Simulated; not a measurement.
# One crystal, many levels of theory: Te3As2 (quintuple layer)

Aim: the gap of Te3As2 (quintuple layer) at several levels of theory on one structure, with the time that each takes.

Method: density functionals, hybrids and G0W0, plane waves, PAW.

Report form: the programs' logs are mostly left out.

In doubt: masses and optical values from hybrid runs of this build are listed as unsure, which bears on the screening that GW takes from such a start.

**1. Set-up**

The cell holds 5 atoms: 3 Te and 2 As. Cell: a = 4.068 Å, b = 4.068 Å, c = 37.100 Å, α = 90.0°, β = 90.0°, γ = 120.0°. Vacuum lies along c.

The structure was relaxed with PBE. The runs that relaxed it are not among those shown. Spin-orbit coupling is left out unless a step names it. The Coulomb interaction is cut off across the vacuum.

The logs state that the PAW files were generated under PBE.

**2. PBE on the 6×6×1 mesh**

Levels along a band path and on the mesh show where this functional puts the band edges.

This step: DFT, PBE, plane waves, PAW; PAW set soft_1.

The input, input.yaml:

```yaml
crystal:
  lattice:
    - [4.0679918065, 0.0, 0.0]
    - [-2.0339959032, 3.5229842468, 0.0]
    - [0.0, 0.0, 37.1]
  atoms:
    - { symbol: Te, position: [0.0, 0.0, 0.5] }
    - { symbol: As, position: [0.3333333333, 0.6666666667, 0.5501909022] }
    - { symbol: As, position: [0.6666666667, 0.3333333333, 0.4498090978] }
    - { symbol: Te, position: [0.6666666667, 0.3333333333, 0.5934760859] }
    - { symbol: Te, position: [0.3333333333, 0.6666666667, 0.4065239141] }
  periodic: [true, true, false]
kpoints:
  mp_grid: { grid: [6, 6, 1] }
  band_path:
    path:
      - [0, 0, 0]
      - [0.5, 0, 0]
      - [0.3333333333333, 0.3333333333333, 0]
      - [0, 0, 0]
    npoints: 10
hamiltonian:
  xc: pbe
  pseudopotentials: { kind: paw, paw: { folder: soft_1 } }
scf:
  occupations: { method: fermi_dirac, width: 0.02 }
  n_extra_bands: 5
output:
  eigenvalues: true
  write_density: true
  write_potential: true
  elf: true
  volumetric_format: npy
```

Command:

```
dft run input.yaml --threads 4 --pin off --max-ram 17510MiB --backend cpu --events-out ev --progress --plain --runs-dir out
```

Elapsed: 6.7 s, on 4 threads of Arm Neoverse V2, shared host; peak memory 0.96 GiB.

This step gave:

- filled bands: 39
- gap: 0.6528 eV
- valence top at: k = (0.100, 0.100, 0.000)
- conduction bottom at: k = (0.100, 0.000, 0.000)
- least direct gap: 0.7360 eV
- cell height: 37.1 Å
- thickness between outer atoms: 6.936 Å
- ionisation potential (top face): 4.901 eV
- electron affinity (top face): 4.248 eV

Over mesh and path the gap is 0.653 eV, from k = (0.100, 0.100, 0.000) to k = (0.100, 0.000, 0.000). The least direct gap found is 0.736 eV, at k = (0.100, 0.000, 0.000). On the 6×6×1 mesh alone the same run gives 0.850 eV, so that mesh misses an edge of PBE: 0.850 − 0.653 = +0.197 eV. The program's warnings for this run: xc potential rough in thin density.

**3. PBE+SOC on the 6×6×1 mesh**

This run has two-component orbitals with spin-orbit coupling.

This step: DFT, PBE with spin-orbit coupling, plane waves, PAW; PAW set soft_1.

Edit input.yaml of step 2 so:

```diff
@@ -23,11 +23,10 @@
   xc: pbe
-  pseudopotentials: { kind: paw, paw: { folder: soft_1 } }
+  pseudopotentials: { kind: paw_fr, paw: { folder: soft_1 } }
 scf:
   occupations: { method: fermi_dirac, width: 0.02 }
-  n_extra_bands: 5
+  n_extra_bands: 10
+magnetization:
+  noncollinear: true
+  spin_orbit: true
 output:
   eigenvalues: true
-  write_density: true
-  write_potential: true
-  elf: true
-  volumetric_format: npy
```

The job ended after 91 s (4 threads; peak memory 3 GiB; 6 min of CPU time).

This step gave:

| Property | Result |
| --- | --- |
| filled bands | 78 |
| gap | 0.5687 eV |
| valence top at | k = (0.200, 0.000, 0.000) |
| conduction bottom at | Γ |
| least direct gap | 0.6286 eV |
| cell height | 37.1 Å |
| thickness between outer atoms | 6.936 Å |
| ionisation potential (top face) | 4.856 eV |
| electron affinity (top face) | 4.287 eV |

Over mesh and path the gap is 0.569 eV, from k = (0.200, 0.000, 0.000) to k = Γ. The least direct gap found is 0.629 eV, at k = (0.100, 0.000, 0.000). PBE+SOC against PBE: 0.569 − 0.653 = −0.084 eV. Mesh, set of files and cutoff are the same, but the valence top and conduction bottom lie at other k points, so this need not be the shift of one pair of states.

**4. HSE06 on the 3×3×1 mesh**

HSE06 mixes in a quarter of exact exchange at short range.

This step: DFT, HSE06, plane waves, PAW; PAW set soft_1.

input.yaml, the sections that differ from step 3:

```yaml
kpoints:
  mp_grid: { grid: [3, 3, 1] }
  band_path:
    path:
      - [0.0, 0.0, 0.0]
      - [0.5, 0.0, 0.0]
      - [0.3333333333, 0.3333333333, 0.0]
      - [0.1, 0.1, 0.0]
      - [0.1, 0.0, 0.0]
    npoints: 1
hamiltonian:
  xc: hse06
  pseudopotentials: { kind: paw, paw: { folder: soft_1 } }
scf:
  occupations: { method: fixed }
  n_extra_bands: 5
  convergence: { dr2_threshold: 1.0e-10 }
# crystal, output: as in step 3
# magnetization: removed
```

It took 87 s on 4 threads; peak memory 4 GiB; 5.2 min of CPU time.

This step gave:

```
gap                             : 0.9983 eV
valence top at                  : k = (0.100, 0.100, 0.000)
conduction bottom at            : k = (0.100, 0.000, 0.000)
least direct gap                : 1.072 eV
ionisation potential (top face) : 5.181 eV
electron affinity (top face)    : 4.183 eV
exact-exchange fraction         : 0.25
```

Over mesh and listed points the gap is 0.998 eV, from k = (0.100, 0.100, 0.000) to k = (0.100, 0.000, 0.000). The least direct gap found is 1.072 eV, at k = (0.100, 0.000, 0.000). On the 3×3×1 mesh alone the same run gives 1.732 eV, so that mesh misses an edge of HSE06: 1.732 − 0.998 = +0.734 eV. HSE06 against PBE: 0.998 − 0.653 = +0.345 eV. The runs also differ in mesh (6×6×1 and 3×3×1), so how much of this comes from the functional alone is not known.

**5. PBE0 on the 3×3×1 mesh**

PBE0 mixes in a quarter of exact exchange at all distances.

This step: DFT, PBE0, plane waves, PAW; PAW set soft_1.

Edit input.yaml of step 4 so:

```diff
@@ -23,3 +23,3 @@
 hamiltonian:
-  xc: hse06
+  xc: pbe0
   pseudopotentials: { kind: paw, paw: { folder: soft_1 } }
@@ -28,4 +28,7 @@
   n_extra_bands: 5
-  convergence: { dr2_threshold: 1.0e-10 }
 output:
   eigenvalues: true
+  write_density: true
+  write_potential: true
+  elf: true
+  volumetric_format: npy
```

Elapsed: 98 s, on 4 threads; peak memory 4 GiB; 5.9 min of CPU time.

This step gave:

| Item | Value |
| --- | --- |
| gap | 1.305 eV |
| valence top at | k = (0.100, 0.100, 0.000) |
| conduction bottom at | k = (0.100, 0.000, 0.000) |
| least direct gap | 1.361 eV |
| ionisation potential (top face) | 5.344 eV |
| electron affinity (top face) | 4.039 eV |
| exact-exchange fraction | 0.25 |

Over mesh and listed points the gap is 1.305 eV, from k = (0.100, 0.100, 0.000) to k = (0.100, 0.000, 0.000). The least direct gap found is 1.361 eV, at k = (0.100, 0.000, 0.000). On the 3×3×1 mesh alone the same run gives 2.355 eV, so that mesh misses an edge of PBE0: 2.355 − 1.305 = +1.050 eV. PBE0 against HSE06: 1.305 − 0.998 = +0.307 eV, with the same mesh, files and cutoff, and both edges at the same k points. The program's warnings for this run: xc potential rough in thin density.

**6. G0W0@PBE, 6×6×1 mesh, 632 empty bands, screening to 65 eV, PAW set soft_1 files**

G0W0 replaces the xc potential by a self-energy built once from the orbitals of the start. Levels are corrected in the window of bands that the input names, at points of the mesh.

This step: G0W0 on PBE, plane waves, PAW; PAW set soft_1.

The input, input.yaml:

```yaml
crystal:
  lattice:
    - [4.0679918065, 0.0, 0.0]
    - [-2.0339959032, 3.5229842468, 0.0]
    - [0.0, 0.0, 37.1]
  atoms:
    - { symbol: Te, position: [0.0, 0.0, 0.5] }
    - { symbol: As, position: [0.3333333333, 0.6666666667, 0.5501909022] }
    - { symbol: As, position: [0.6666666667, 0.3333333333, 0.4498090978] }
    - { symbol: Te, position: [0.6666666667, 0.3333333333, 0.5934760859] }
    - { symbol: Te, position: [0.3333333333, 0.6666666667, 0.4065239141] }
  periodic: [true, true, false]
kpoints:
  mp_grid: { grid: [6, 6, 1] }
hamiltonian:
  xc: pbe
  pseudopotentials: { kind: paw, paw: { folder: soft_1 } }
scf:
  occupations: { method: fixed }
  convergence: { dr2_threshold: 1.0e-10 }
gw:
  n_empty_bands: 632
  ecut_chi: 65.0
  qp_bands: [v2, c2]
  qp_kpoints: band_edges
  screening: { model: contour_deformation }
```

It took 8.7 min on 4 threads; peak memory 5.5 GiB.

This step gave:

```yaml
bands_summed: 671
plane_waves_in_the_screening_matrix: 655
g0w0_gap_over_the_corrected_points: 1.152 eV
k_of_the_valence_top: 0, 0.1667, 0
k_of_the_conduction_bottom: 0, 0, 0
starting_gap_on_the_mesh: 0.8503 eV
z_at_the_valence_top: 0.7058
z_at_the_conduction_bottom: 0.7201
least_direct_g0w0_gap_over_the_corrected_points: 1.421 eV
```

Over all 7 irreducible mesh points the G0W0 gap is 1.152 eV, from k = (0.000, 0.167, 0.000) to k = Γ. The PBE gap of this run on the mesh is 0.850 eV. The two states that bound the G0W0 gap lie that far apart at the start, so the correction of the gap is 1.152 − 0.850 = +0.302 eV.

**7. G0W0@HSE06, 6×6×1 mesh, 294 empty bands, screening to 39 eV, PAW set soft_1 files**

This step: G0W0 on HSE06, plane waves, PAW; PAW set soft_1.

Edit input.yaml of step 6 so:

```diff
@@ -15,3 +15,3 @@
 hamiltonian:
-  xc: pbe
+  xc: hse06
   pseudopotentials: { kind: paw, paw: { folder: soft_1 } }
@@ -19,6 +19,5 @@
   occupations: { method: fixed }
-  convergence: { dr2_threshold: 1.0e-10 }
 gw:
-  n_empty_bands: 632
-  ecut_chi: 65.0
+  n_empty_bands: 294
+  ecut_chi: 39.0
   qp_bands: [v2, c2]
```

Elapsed: 15 min, on 4 threads; peak memory 8.7 GiB; 58 min of CPU time.

Numbers from this step:

- bands summed: 333
- plane waves in the screening matrix: 277
- G0W0 gap over the corrected points: 1.259 eV
- k of the valence top: 0, 0.1667, 0
- k of the conduction bottom: 0, -0.5, 0
- starting gap on the mesh: 1.268 eV
- Z at the valence top: 0.7399
- Z at the conduction bottom: 0.7448
- least direct G0W0 gap over the corrected points: 1.548 eV

Over all 7 irreducible mesh points the G0W0 gap is 1.259 eV, from k = (0.000, 0.167, 0.000) to k = (0.000, -0.500, 0.000). The HSE06 gap of this run on the mesh is 1.268 eV. Other states bound it: the two that bound the G0W0 gap lie 1.339 eV apart in HSE06, so state for state the correction is 1.259 − 1.339 = −0.080 eV, while gap against gap it is 1.259 − 1.268 = −0.009 eV. G0W0@HSE06 against G0W0@PBE with 333 bands (a further run, in the table below): 1.259 − 1.104 = +0.155 eV. Mesh, set of files and cutoffs are the same, but the conduction bottom lies at another k point, so this need not be the shift of one pair of states.

**8. The ladder**

Each gap is the least one over the points named; times are wall times on shared hosts, not benchmarks. A G0W0 time includes the run's own self-consistent start. Runs with listed points see these and the mesh alone, so an edge that moves elsewhere is missed. Rows marked * are further runs, not shown as steps, whose inputs differ from the G0W0 step on the same start in the columns given; solver thresholds can differ too.

```tsv
level	mesh	files, cutoff	bands summed, screening	points	gap (eV)	valence top	conduction bottom	least direct gap (eV)	time
PBE	6×6×1	soft_1 PAW, 420 eV	-	mesh and path	0.653	(0.100, 0.100, 0.000)	(0.100, 0.000, 0.000)	0.736	6.7 s
PBE+SOC	6×6×1	soft_1 PAW, 420 eV	-	mesh and path	0.569	(0.200, 0.000, 0.000)	Γ	0.629	91 s
HSE06	3×3×1	soft_1 PAW, 420 eV	-	mesh and listed points	0.998	(0.100, 0.100, 0.000)	(0.100, 0.000, 0.000)	1.072	87 s
PBE0	3×3×1	soft_1 PAW, 420 eV	-	mesh and listed points	1.305	(0.100, 0.100, 0.000)	(0.100, 0.000, 0.000)	1.361	98 s
G0W0@PBE*	6×6×1	soft_1 PAW, 420 eV	142, 19.5 eV	all 7 irreducible mesh points	1.103	(0.000, 0.167, 0.000)	(0.000, -0.500, 0.000)	1.387	47 s
G0W0@PBE*	6×6×1	soft_1 PAW, 420 eV	333, 39 eV	all 7 irreducible mesh points	1.104	(0.000, 0.167, 0.000)	Γ	1.382	2.2 min
G0W0@PBE	6×6×1	soft_1 PAW, 420 eV	671, 65 eV	all 7 irreducible mesh points	1.152	(0.000, 0.167, 0.000)	Γ	1.421	8.7 min
G0W0@PBE*	3×3×1	soft_1 PAW, 420 eV	333, 39 eV	all 3 irreducible mesh points	1.188	Γ	Γ	1.188	28 s
G0W0@HSE06	6×6×1	soft_1 PAW, 420 eV	333, 39 eV	all 7 irreducible mesh points	1.259	(0.000, 0.167, 0.000)	(0.000, -0.500, 0.000)	1.548	15 min
```

**9. Outcome**

```json
{
 "PBE, over mesh and path": "0.653 eV",
 "PBE+SOC, over mesh and path": "0.569 eV",
 "HSE06, over mesh and listed points": "0.998 eV",
 "PBE0, over mesh and listed points": "1.305 eV",
 "G0W0@PBE (671 bands, 6×6×1), over all 7 irreducible mesh points": "1.152 eV",
 "G0W0@HSE06, over all 7 irreducible mesh points": "1.259 eV",
 "known limits": "finite bands, screening cutoff and k mesh; no spin-orbit coupling in G0W0; screening cutoff under 40 eV in some runs"
}
```

**Reading.** The rows run from 0.569 eV (PBE+SOC) to 1.305 eV (PBE0). They differ in mesh, bands and screening cutoff of G0W0 and the points over which the gap was sought as well as in level, so only pairs that share these are like for like. PBE0 against HSE06: 1.305 − 0.998 = +0.307 eV, with the same mesh, files and cutoff, and both edges at the same k points. G0W0@PBE (671 bands, 6×6×1) moves the gap of its own start on the mesh by 1.152 − 0.850 = +0.302 eV, between the same two levels. Over mesh and path, PBE puts the valence top at k = (0.100, 0.100, 0.000) and conduction bottom at k = (0.100, 0.000, 0.000), where no G0W0 correction was computed. The G0W0 gap over the whole zone is therefore not known from this run; at its settings it can only be equal to or under the 1.152 eV found, and no correction is carried over from another point. For the start itself the gap is 0.653 eV over mesh and path and 0.850 eV on the mesh of the G0W0 run. G0W0@HSE06 moves the gap of its own start on the mesh by 1.259 − 1.268 = −0.009 eV, with other states at the edges (they lie 1.339 eV apart at the start). Over mesh and listed points, HSE06 puts the valence top at k = (0.100, 0.100, 0.000) and conduction bottom at k = (0.100, 0.000, 0.000), where no G0W0 correction was computed. The G0W0 gap over the whole zone is therefore not known from this run; at its settings it can only be equal to or under the 1.259 eV found, and no correction is carried over from another point. For the start itself the gap is 0.998 eV over mesh and listed points and 1.268 eV on the mesh of the G0W0 run, in runs that differ in mesh (3×3×1 and 6×6×1). What spin-orbit coupling does to the G0W0 levels was not computed, so no sum with the G0W0 gap is formed. For G0W0@PBE: from 142 bands and 19.5 eV to 671 bands and 65 eV the gap moves by 1.152 − 1.103 = +0.049 eV (rung by rung 1.103, 1.104, 1.152 eV); bands and screening cutoff rise together, so their parts are not told apart. The states that bound the gap change along the series, so no limit is drawn and it is not known. The other G0W0 rows are shown at one basis each (333 bands), so their distance from the limit is not known here. With the 3×3×1 mesh in place of the 6×6×1 mesh and all else as in the G0W0@PBE row with 333 bands, the gap differs by 1.188 − 1.104 = +0.084 eV, and that of the start by 1.173 − 0.850 = +0.323 eV; an edge lies at another k point, so this need not be the shift of one pair of states. The G0W0 runs are scalar-relativistic. G0W0 is shown with one set of atomic data (soft_1 PAW), so the error from the files is not known here. A screening cutoff under 40 eV is crude: G0W0@HSE06 with 333 bands at 39 eV, G0W0@PBE with 142 bands at 19.5 eV and G0W0@PBE with 333 bands at 39 eV. Failed or unusable runs of this series, left out of the table: G0W0@PBE (6×6×1 mesh, soft_1 PAW files, 420 eV, 1162 empty bands) reached its time limit after 25 min.

[Paths, hosts, dates, memory and timing lines, banners, echoed tables and standing remarks are left out of the program output.]

[Logs are printed without paths, hosts, clocks, repeated set-up lines and the standing remarks that a program may print on its own settings, such as how far it seeks lower states.]

[Runs of the session that timed out or met a known fault of the program may be left out.]

[Cells called generated may have been cut or substituted from an entry of the Crystallography Open Database or the Materials Project.]

[Hosts, paths, dates, database ids (printed as entryN), source tags and the programs' standing remarks are cut or masked in the printed files.]
